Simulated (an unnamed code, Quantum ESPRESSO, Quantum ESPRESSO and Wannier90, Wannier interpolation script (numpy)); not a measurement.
# free-standing square Mo monolayer, spacing 2.603 A: anomalous Hall and Nernst conductivities from Wannier functions

How large a transverse current does the Berry curvature of free-standing square Mo monolayer, spacing 2.603 A drive, and how does it follow the filling?

Program: Quantum ESPRESSO and Wannier90. Level of theory: PBE, plane waves, spinors with spin–orbit coupling; Wannier interpolation. Results are calculated unless marked as measured.

## 1. The starting structure

The cell holds 1 atom: 1 Mo. Cell: a = 2.603 Å, b = 2.603 Å, c = 14.000 Å, α = 90.0°, β = 90.0°, γ = 90.0°. model lattice. Vacuum lies along c.

 

## 2. Self-consistent run

Anomalous and spin Hall currents need spin–orbit coupling here, so the states are spinors from the start. The run fixes the density and the energy scale for the windows of the Wannier step. With the coupling on, the direction of the moments lowers the symmetry and decides which components may be finite.

Starting order: parallel moments, majority spin along (0.00, 0.00, 1.00).

File scf.in:

```
&control
  calculation = 'scf', prefix = 'w', outdir = './tmp', pseudo_dir = './pseudo'
/
&system
  ibrav = 0, nat = 1, ntyp = 1
  ecutwfc = 68
  occupations = 'smearing', smearing = 'fd', degauss = 0.003675
  nbnd = 29
  noncolin = .true., lspinorb = .true.
  starting_magnetization(1) = 0.107, angle1(1) = 0.0000, angle2(1) = 0.0000
/
&electrons
  conv_thr = 1e-09, mixing_beta = 0.4, mixing_mode = 'plain', electron_maxstep = 100
/
CELL_PARAMETERS angstrom
 2.60300000 0.00000000 0.00000000
 0.00000000 2.60300000 0.00000000
 0.00000000 0.00000000 14.00000000
ATOMIC_SPECIES
 Mo 1.0 Mo.upf
ATOMIC_POSITIONS crystal
 Mo 0.00000000 0.00000000 0.50000000
K_POINTS automatic
 8 8 1 0 0 0
```

Run with:

```bash
OMP_NUM_THREADS=1 mpirun -n 2 pw.x -nk 2 -in scf.in > scf.out
```

What it wrote:

```text
[excerpt: banner, timings and solver notes left out]
Program PWSCF v.7.5 starts
     bravais-lattice index     =            0
     lattice parameter (alat)  =       4.9190  a.u.
     unit-cell volume          =     640.1371 (a.u.)^3
     number of atoms/cell      =            1
     number of atomic types    =            1
     number of electrons       =        14.00
     number of Kohn-Sham states=           29
     kinetic-energy cutoff     =      68.0000  Ry
     charge density cutoff     =     272.0000  Ry
     scf convergence threshold =      1.0E-09
     mixing beta               =       0.4000
     number of iterations used =            8  plain     mixing
     Exchange-correlation= PBE
                           (   1   4   3   4   0   0   0)
     Noncollinear calculation with spin-orbit
     celldm(1)=   4.918957  celldm(2)=   0.000000  celldm(3)=   0.000000
     celldm(4)=   0.000000  celldm(5)=   0.000000  celldm(6)=   0.000000
     crystal axes: (cart. coord. in units of alat)
               a(1) = (   1.000000   0.000000   0.000000 )
               a(2) = (   0.000000   1.000000   0.000000 )
               a(3) = (   0.000000   0.000000   5.378410 )
     reciprocal axes: (cart. coord. in units 2 pi/alat)
               b(1) = (  1.000000  0.000000  0.000000 )
[... cut ...]
     estimated scf accuracy    <       0.00000007 Ry
     total magnetization       =    -0.00    -0.00     0.00 Bohr mag/cell
     absolute magnetization    =     0.01 Bohr mag/cell
     iteration #100     ecut=    68.00 Ry     beta= 0.40
     total energy              =    -140.34168983 Ry
     estimated scf accuracy    <       0.00000047 Ry
     total magnetization       =    -0.00     0.00     0.00 Bohr mag/cell
     absolute magnetization    =     0.01 Bohr mag/cell
     End of self-consistent calculation
     convergence NOT achieved after 100 iterations: stopping
     XML data file, charge density
     Called by init_run:
     Called by electrons:
     Called by c_bands:
     Called by *egterg:
     Called by h_psi:
                                        0.00s GPU  (    3700 calls)
     General routines
     Parallel routines
=------------------------------------------------------------------------------=
   JOB DONE.
=------------------------------------------------------------------------------=
=------------------------------------------------------------------------------=
   JOB DONE.
=------------------------------------------------------------------------------=
```

Run time: 5.2 min. Hardware: 2 MPI ranks of Arm Neoverse V2, shared host.

The run stopped without converging, so none of its numbers is a property of the system.

## 3. Summary of results

* Hall conductivities: none obtained

The self-consistent run didn't converge, so no Wannier model was built.

[Logs and program files are shortened in this print: banners, set-up blocks, solver, clock and traceback lines can be left out without a mark of their own.]

[Logs are printed without paths, hosts, clocks, repeated set-up lines and the standing remarks that a program may print on its own settings, such as how far it seeks lower states.]

[Hosts, paths, dates, database ids (printed as entryN), source tags and the programs' standing remarks are cut or masked in the printed files.]

[Where a cell is said to come from a database of computed structures, the database is the Materials Project.]

[Lattice constants of own cells that a recipe calls measured were typed without a cited source.]
